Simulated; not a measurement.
## Ge3H2 (hydrogen-terminated (110) film, 3 layers): the gap up the ladder of methods

Aim: the gap of Ge3H2 (hydrogen-terminated (110) film, 3 layers) at several levels of theory on one structure, with the time that each takes.

Method: density functionals, hybrids and G0W0, plane waves, PAW.

Most raw output is cut from this account.

### 1. Set-up

The cell holds 10 atoms: 6 Ge and 4 H. Cell: a = 4.001 Å, b = 5.658 Å, c = 36.100 Å, α = 90.0°, β = 90.0°, γ = 90.0°. It derives from Ge. Vacuum lies along c.

The structure was relaxed with PBEsol (ions only). The runs that relaxed it are not among those shown. The Coulomb interaction is cut off across the vacuum.

### 2. PBEsol on the 6×4×1 mesh

The cheap functional maps the bands first; the places of the edges decide which points the dearer methods must see.

This step: DFT, PBEsol, plane waves, PAW; PAW set soft_1.

File input.yaml:

```yaml
crystal:
  lattice:
    - [4.000810168, 0.0, 0.0]
    - [0.0, 5.658, 0.0]
    - [0.0, 0.0, 36.1]
  atoms:
    - { symbol: Ge, position: [0.0, 0.0028933732, 0.4454476019] }
    - { symbol: Ge, position: [0.0, 0.7498390327, 0.5] }
    - { symbol: Ge, position: [0.5, 0.5001609673, 0.5] }
    - { symbol: Ge, position: [0.5, 0.2471066268, 0.4454476019] }
    - { symbol: Ge, position: [0.0, 0.0028933732, 0.5545523981] }
    - { symbol: Ge, position: [0.5, 0.2471066268, 0.5545523981] }
    - { symbol: H, position: [0.0, 0.8434685722, 0.4104954559] }
    - { symbol: H, position: [0.5, 0.4065314278, 0.4104954559] }
    - { symbol: H, position: [0.0, 0.8434685722, 0.5895045441] }
    - { symbol: H, position: [0.5, 0.4065314278, 0.5895045441] }
  periodic: [true, true, false]
kpoints:
  mp_grid: { grid: [6, 4, 1] }
  band_path:
    path: [[0, 0, 0], [0.5, 0, 0], [0.5, 0.5, 0], [0, 0.5, 0], [0, 0, 0]]
    npoints: 10
hamiltonian:
  xc: pbesol
  pseudopotentials: { kind: paw, paw: { folder: soft_1 }, xc_functional: pbe }
scf:
  occupations: { method: fermi_dirac, width: 0.02 }
  n_extra_bands: 7
output:
  eigenvalues: true
  write_density: true
  write_potential: true
  elf: true
  volumetric_format: npy
```

Started as:

```bash
$ dft run input.yaml --threads 3 --pin off --max-ram 92160MiB --backend cuda --events-out ev --progress --plain --runs-dir out --devices 1 --max-vram 13GiB
```

Wall time 20 s (1 × NVIDIA H100 80GB HBM3 (shared by 6 runs) with 3 threads of AMD EPYC 7R13 (Zen 3), shared host); peak memory 1.2 GiB; 24 s of CPU time.

This step gave:

```yaml
filled_bands: 44
gap: 1.141 eV
valence_top_at: Γ
conduction_bottom_at: Y
least_direct_gap: 1.460 eV
cell_height: 36.1 Å
thickness_between_outer_atoms: 6.462 Å
ionisation_potential_top_face: 4.503 eV
electron_affinity_top_face: 3.361 eV
```

The gap is indirect, with the least direct gap 0.32 eV higher.

### 3. PBEsol+SOC on the 6×4×1 mesh

Spin-orbit coupling can split or shift the edges; a non-collinear run measures by how much.

This step: DFT, PBEsol with spin-orbit coupling, plane waves, PAW; PAW set soft_1.

input.yaml, as its differences from that of step 2:

```diff
@@ -20,15 +20,14 @@
   band_path:
-    path: [[0, 0, 0], [0.5, 0, 0], [0.5, 0.5, 0], [0, 0.5, 0], [0, 0, 0]]
-    npoints: 10
+    path: [[0.0, 0.0, 0.0], [0.5, 0.0, 0.0], [0.5, 0.5, 0.0], [0.0, 0.5, 0.0]]
+    npoints: 1
 hamiltonian:
   xc: pbesol
-  pseudopotentials: { kind: paw, paw: { folder: soft_1 }, xc_functional: pbe }
+  pseudopotentials: { kind: paw_fr, paw: { folder: soft_1 }, xc_functional: pbe }
 scf:
   occupations: { method: fermi_dirac, width: 0.02 }
-  n_extra_bands: 7
+  n_extra_bands: 14
+magnetization:
+  noncollinear: true
+  spin_orbit: true
 output:
   eigenvalues: true
-  write_density: true
-  write_potential: true
-  elf: true
-  volumetric_format: npy
```

Elapsed: 14 s, on 1 × NVIDIA H100 80GB HBM3 (shared by 6 runs) with 3 threads; peak memory 1.3 GiB.

This step gave:

```
gap                             : 1.135 eV
valence top at                  : Γ
conduction bottom at            : Y
least direct gap                : 1.454 eV
cell height                     : 36.1 Å
thickness between outer atoms   : 6.462 Å
ionisation potential (top face) : 4.495 eV
electron affinity (top face)    : 3.360 eV
```

The gap stands −0.01 eV against PBEsol.

### 4. HSE06 on the 6×4×1 mesh

HSE06 mixes in a quarter of exact exchange at short range. Exchange couples all pairs of k points, which makes a full band path dear, so levels are read on the mesh and at chosen points.

This step: DFT, HSE06, plane waves, PAW; PAW set soft_1.

input.yaml, as its differences from that of step 3:

```diff
@@ -23,10 +23,7 @@
 hamiltonian:
-  xc: pbesol
-  pseudopotentials: { kind: paw_fr, paw: { folder: soft_1 }, xc_functional: pbe }
+  xc: hse06
+  pseudopotentials: { kind: paw, paw: { folder: soft_1 } }
 scf:
-  occupations: { method: fermi_dirac, width: 0.02 }
-  n_extra_bands: 14
-magnetization:
-  noncollinear: true
-  spin_orbit: true
+  occupations: { method: fixed }
+  n_extra_bands: 7
 output:
```

Run time: 61 s. Hardware: 1 × NVIDIA H100 80GB HBM3 (shared by 6 runs) with 3 threads; peak memory 2.1 GiB.

This step gave:

```yaml
gap: 1.905 eV
valence_top_at: Γ
conduction_bottom_at: Y
least_direct_gap: 2.124 eV
ionisation_potential_top_face: 4.868 eV
electron_affinity_top_face: 2.964 eV
```

The gap stands +0.76 eV against PBEsol.

### 5. G0W0@PBEsol, 4×4×1 mesh, 1205 empty bands, screening to 75 eV, PAW set soft_1 files

Now the one-shot GW correction: screening in the RPA, then the self-energy of the levels asked for. This step takes PAW set soft_1 files.

This step: G0W0 on PBEsol, plane waves, PAW; PAW set soft_1.

input.yaml, as its differences from that of step 4:

```diff
@@ -18,13 +18,14 @@
 kpoints:
-  mp_grid: { grid: [6, 4, 1] }
-  band_path:
-    path: [[0.0, 0.0, 0.0], [0.5, 0.0, 0.0], [0.5, 0.5, 0.0], [0.0, 0.5, 0.0]]
-    npoints: 1
+  mp_grid: { grid: [4, 4, 1] }
 hamiltonian:
-  xc: hse06
-  pseudopotentials: { kind: paw, paw: { folder: soft_1 } }
+  xc: pbesol
+  pseudopotentials: { kind: paw, paw: { folder: soft_1 }, xc_functional: pbe }
 scf:
   occupations: { method: fixed }
-  n_extra_bands: 7
-output:
-  eigenvalues: true
+  convergence: { dr2_threshold: 1.0e-10 }
+gw:
+  n_empty_bands: 1205
+  ecut_chi: 75.0
+  qp_bands: [v3, c3]
+  qp_kpoints: band_edges
+  screening: { model: contour_deformation }
```

The job ended after 97 s (1 × NVIDIA H100 80GB HBM3 (shared by 6 runs) with 3 threads; peak memory 6.7 GiB; 2.6 min of CPU time).

Numbers from this step:

```
bands summed                                 : 1249
plane waves in the screening matrix          : 1165
G0W0 gap on the mesh                         : 2.207 eV
k of the valence top                         : 0, 0, 0
k of the conduction bottom                   : 0, -0.5, 0
starting gap on the mesh                     : 1.134 eV
least direct G0W0 gap on the computed points : 2.349 eV
```

The gap on the mesh goes from 1.13 eV to 2.21 eV, a correction of +1.07 eV. Between the two edge states, bare exchange in place of the xc potential would open the gap by 5.24 eV, and correlation takes back 4.16 eV.

### 6. The ladder

Times are wall times on 1 × NVIDIA H100 80GB HBM3 (shared by 6 runs) with 3 threads of AMD EPYC 7R13 (Zen 3), shared host, good to a factor of about two. G0W0 rows are gaps on the mesh, lowered by the amount that the mesh misses the start's edges, a rough step that assumes the same correction there, and left as they are where G0W0 moved an edge. Each GW time includes its own self-consistent start, and the row with a band path holds that path's cost.

```csv
level,mesh,"empty bands, cutoff",gap (eV),least direct gap (eV),time
PBEsol,6×4×1,-,1.14,1.46,20 s
PBEsol+SOC,6×4×1,-,1.14,1.45,14 s
HSE06,6×4×1,-,1.90,2.12,61 s
G0W0@PBEsol,4×4×1,"1205, 75 eV",2.21,-,97 s
```

### 7. What came out

| Property | Result |
| --- | --- |
| PBEsol | 1.14 eV |
| PBEsol+SOC | 1.14 eV |
| HSE06 | 1.90 eV |
| G0W0@PBEsol | 2.21 eV (1249 bands) |
| how G0W0 is read | gap on the mesh, lowered by the amount that the mesh misses the start's edges, a rough step that assumes the same correction there |
| known limits | not at the basis limit; coarse mesh for a sheet; no spin-orbit coupling |

In words: No functional comes within 0.25 eV of G0W0@PBEsol. Of the functionals, HSE06 lies nearest G0W0@PBEsol (−0.30 eV). Spin-orbit coupling changes the PBEsol gap by −0.006 eV; only rows marked SOC hold it. Bands and cutoff are finite, so the gap is not at the basis limit. The miss can reach some tenths of an eV and take either sign; the mesh is an error of its own. In a film the band edges may be surface states, so its gap need not approach the bulk's. At these cutoffs the gaps of films stand short of the band limit, often by tenths of an eV, while the trend with thickness is less touched. The mesh in the plane is coarse for a sheet; gap and any exciton binding can still move on denser ones.

[Paths, hosts, dates, memory and timing lines, banners, echoed tables and standing remarks are left out of the program output.]

[Logs are printed without paths, hosts, clocks, repeated set-up lines and the standing remarks that a program may print on its own settings, such as how far it seeks lower states.]

[Runs of the session that timed out or met a known fault of the program may be left out.]

[Cells called generated may have been cut or substituted from an entry of the Crystallography Open Database or the Materials Project.]

[Hosts, paths, dates, database ids (printed as entryN), source tags and the programs' standing remarks are cut or masked in the printed files.]
